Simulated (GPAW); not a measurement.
# The basis that the transmission of a Ta chain with one S atom in line needs, part 2 of 2

Aim: T(E), conductance and thermopower of a Ta chain with one S atom in line, and what cheaper settings cost in accuracy.

GPAW 26.7.0; GPAW LCAO, PAW setups; Landauer transmission from Green's functions with principal layers (ASE), zero bias.

So far, transmission at the Fermi level (one spin): step 2 (double-zeta polarised basis, PBE, GPAW) 2.24; step 3 (basis szp(dzp), PBE, GPAW) 2.29; step 4 (basis sz(dzp), PBE, GPAW) 1.88; step 5 (revPBE) 2.23.

## (8) SCF mesh 1×1×1, k-points along the lead 40

The SCF mesh sets the Fermi level of the repeated cell. The lead's own mesh along the current sets its density and potential; where the lead is aligned to the junction's end layer, a rigid shift drops out.

This step: GPAW LCAO, PAW setups; Landauer transmission from Green's functions with principal layers (ASE), zero bias (GPAW 26.7.0).

run.py

```python
import json
import numpy as np
from ase import Atoms
from ase.transport.calculators import TransportCalculator
from gpaw import GPAW, FermiDirac
from gpaw.lcao.tools import get_lcao_hamiltonian
from scipy.linalg import eigh

# The junction with lead layers at both ends, along the third cell vector
device = Atoms(
    ['Ta', 'Ta', 'Ta', 'Ta', 'Ta', 'Ta', 'Ta', 'S', 'Ta', 'Ta', 'Ta', 'Ta', 'Ta', 'Ta', 'Ta'],
    positions=[
        [4.50000, 4.50000, 1.20000],
        [4.50000, 4.50000, 3.60000],
        [4.50000, 4.50000, 6.00000],
        [4.50000, 4.50000, 8.40000],
        [4.50000, 4.50000, 10.80000],
        [4.50000, 4.50000, 13.20000],
        [4.50000, 4.50000, 15.60000],
        [4.50000, 4.50000, 17.70280],
        [4.50000, 4.50000, 19.80560],
        [4.50000, 4.50000, 22.20560],
        [4.50000, 4.50000, 24.60560],
        [4.50000, 4.50000, 27.00560],
        [4.50000, 4.50000, 29.40560],
        [4.50000, 4.50000, 31.80560],
        [4.50000, 4.50000, 34.20560]],
    cell=[[9.0, 0.0, 0.0], [0.0, 9.0, 0.0], [0.0, 0.0, 35.4056]],
    pbc=True)

# One principal layer of the lead: the first 5 atoms of the device
lead = Atoms(
    ['Ta', 'Ta', 'Ta', 'Ta', 'Ta'],
    positions=[
        [4.50000, 4.50000, 1.20000],
        [4.50000, 4.50000, 3.60000],
        [4.50000, 4.50000, 6.00000],
        [4.50000, 4.50000, 8.40000],
        [4.50000, 4.50000, 10.80000]],
    cell=[[9.0, 0.0, 0.0], [0.0, 9.0, 0.0], [0.0, 0.0, 12.0]],
    pbc=True)

settings = dict(mode='lcao', basis='dzp', xc='PBE', h=0.2,
                occupations=FermiDirac(0.1), maxiter=250,
                mixer=dict(beta=0.1, nmaxold=8, weight=100.0),
                convergence=dict(density=0.0001))
energies = np.arange(-2, 2 + 1e-9, 0.05)
eta = 0.0001
n1, n2 = 1, 1
# k and -k transmit alike, so half of the mesh across the current serves
mesh = [(i, j) for i in range(n1) for j in range(n2) if (i, j) <= (-i % n1, -j % n2)]
weights = np.array([1 if (i, j) == (-i % n1, -j % n2) else 2 for i, j in mesh]) / (n1 * n2)

# [... helper functions left out ...]
fermi_lead = ground_state(lead, (1, 1, 40), 'lead.txt')
fermi_device = ground_state(device, (1, 1, 1), 'device.txt')
# [... loop over the mesh left out, but for ...]
        # Shift the lead onto the potential of the device's first layer
        shift = ((H[:, 0, 0] - H0[:, 0, 0]) / S0[0, 0]).real.mean()
# [...]
kT = 8.617333e-5 * 500
bias = [0.1, 0.2, 0.5, 1.0, 1.5, 2.0]
# [... integrals and printing left out ...]
```

Started as:

```sh
> OMP_NUM_THREADS=1 OPENBLAS_NUM_THREADS=1 python run.py
```

Output:

```text
basis functions: device 419, principal layer 145
Fermi level: lead -2.2731 eV, device -2.3423 eV; lead shifted by 0.0167 eV
largest coupling past the next layer 9.06e-08 eV, largest misfit of the first layer 0.066 eV
  E-E_F (eV)   T (one spin)  [channel counts left out]
    -2.000    1.0058e+00
    -1.950    1.0048e+00
    -1.900    1.0598e+00
    -1.850    1.0946e+00
    -1.800    1.1209e+00
    -1.750    1.1410e+00
    -1.700    1.3474e+00
    -1.650    1.2304e+00
    -1.600    1.3489e+00
    -1.550    1.4713e+00
    -1.500    1.5680e+00
    -1.450    1.6402e+00
    -1.400    1.6991e+00
    -1.350    1.7237e+00
    -1.300    1.7741e+00
    -1.250    1.8094e+00
[...]
1.650    5.2488e-01
     1.700    5.1953e-01
     1.750    5.1378e-01
     1.800    5.0757e-01
     1.850    5.1217e-01
     1.900    4.9304e-01
     1.950    4.8522e-01
     2.000    4.7704e-01
conductance at 500 K: 2.2536 G0 a cell; thermopower -1.618 uV/K
current from the zero-bias T(E) at 0.1 V: 17.444 uA
current from the zero-bias T(E) at 0.2 V: 34.786 uA
current from the zero-bias T(E) at 0.5 V: 85.56 uA
current from the zero-bias T(E) at 1.0 V: 165.34 uA
current from the zero-bias T(E) at 1.5 V: 239.93 uA
current from the zero-bias T(E) at 2.0 V: 310.19 uA
```

The job ended after 2.3 min (1 thread of Arm Neoverse V2, shared host; peak memory 1.4 GiB).

The run finished with changed settings (scf_mesh = [1, 1, 1] and lead_nz = 40); it serves as a test.

The two runs compared:

| quantity | this run | sound run | difference |
| --- | --- | --- | --- |
| conductance (G₀) | 2.2536 | 2.2297 | 0.0240 |
| largest coupling past the next principal layer (eV) | 9.060e-8 | 9.060e-8 | -9.1e-13 |
| largest misfit of the first principal layer (eV) | 0.065879 | 0.069310 | -0.00343 |
| shift that aligns the lead (eV) | 0.016681 | 0.014805 | 0.00188 |
| transmission at the Fermi level (one spin) | 2.2694 | 2.2429 | 0.0265 |

## (9) A second varied run

A last run, with other settings again.

run.py, as its differences from that of step 8:

```diff
@@ -30,12 +30,8 @@
 
-# One principal layer of the lead: the first 5 atoms of the device
+# One principal layer of the lead: the first 1 atoms of the device
 lead = Atoms(
-    ['Ta', 'Ta', 'Ta', 'Ta', 'Ta'],
+    ['Ta'],
     positions=[
-        [4.50000, 4.50000, 1.20000],
-        [4.50000, 4.50000, 3.60000],
-        [4.50000, 4.50000, 6.00000],
-        [4.50000, 4.50000, 8.40000],
-        [4.50000, 4.50000, 10.80000]],
-    cell=[[9.0, 0.0, 0.0], [0.0, 9.0, 0.0], [0.0, 0.0, 12.0]],
+        [4.50000, 4.50000, 1.20000]],
+    cell=[[9.0, 0.0, 0.0], [0.0, 9.0, 0.0], [0.0, 0.0, 2.4]],
     pbc=True)
@@ -43,3 +39,3 @@
 settings = dict(mode='lcao', basis='dzp', xc='PBE', h=0.2,
-                occupations=FermiDirac(0.1), maxiter=250,
+                occupations=FermiDirac(0.1), maxiter=75,
                 mixer=dict(beta=0.1, nmaxold=8, weight=100.0),
@@ -54,4 +50,4 @@
 # [... helper functions left out ...]
-fermi_lead = ground_state(lead, (1, 1, 40), 'lead.txt')
-fermi_device = ground_state(device, (1, 1, 1), 'device.txt')
+fermi_lead = ground_state(lead, (1, 1, 10), 'lead.txt')
+fermi_device = ground_state(device, (1, 1, 2), 'device.txt')
 # [... loop over the mesh left out, but for ...]
```

Output:

```text
LinAlgError: The leading minor of order 20 of B is not positive definite. The factorization of B could not be completed and no eigenvalues or eigenvectors were computed.
```

Elapsed: 1.9 min, on 1 thread; peak memory 1.3 GiB.

The run ended with an error.

The program's message: “LinAlgError: The leading minor of order 20 of B is not positive definite. The factorization of B could not be completed and no eigenvalues or eigenvectors were computed.”

The change that led to it: n_lead = 1 and period = 2.4.

## (10) Summary of results

| Property | Result |
| --- | --- |
| conductance | 2.23 G₀ |
| transmission at the Fermi level, mean of the spins | 2.24 |

What this shows: In the dzp basis the junction conducts 2.23 G₀ at 500 K, with T = 2.24 a spin at the Fermi level; the szp basis reaches that conductance within 10 %. At the Fermi level the three most open eigenchannels pass 0.75, 0.75 and 0.58. Measured against the first run (dzp), the nearest curve is that of dzp-revPBE (r.m.s. 0.079) and the farthest that of sz (0.28). Over the compared runs wall time goes from 68 s (sz) to 150 s (dzp), on a shared host. The geometry was built from estimated bond lengths and not relaxed, so the numbers describe this model structure. The run had no spin polarisation, so a magnetic state, which chains and small molecules with open shells often have, wasn't tested. Spin-orbit coupling is left out, which matters for the heavy atoms here. An evenly spaced straight chain is an idealisation: free chains tend to dimerise, zigzag or, where a band edge lies near the Fermi level, turn magnetic. The currents use the zero-bias T(E) throughout, which holds only while the bias is small against the distance to the nearest feature. The thermopower isn't quoted: it samples T(E) farther from the Fermi level than the conductance does, and the energy grid wasn't tested for it.

[Logs are printed without paths, hosts, clocks, repeated set-up lines and the standing remarks that a program may print on its own settings, such as how far it seeks lower states.]

[Hosts, paths, dates, database ids (printed as entryN), source tags and the programs' standing remarks are cut or masked in the printed files.]
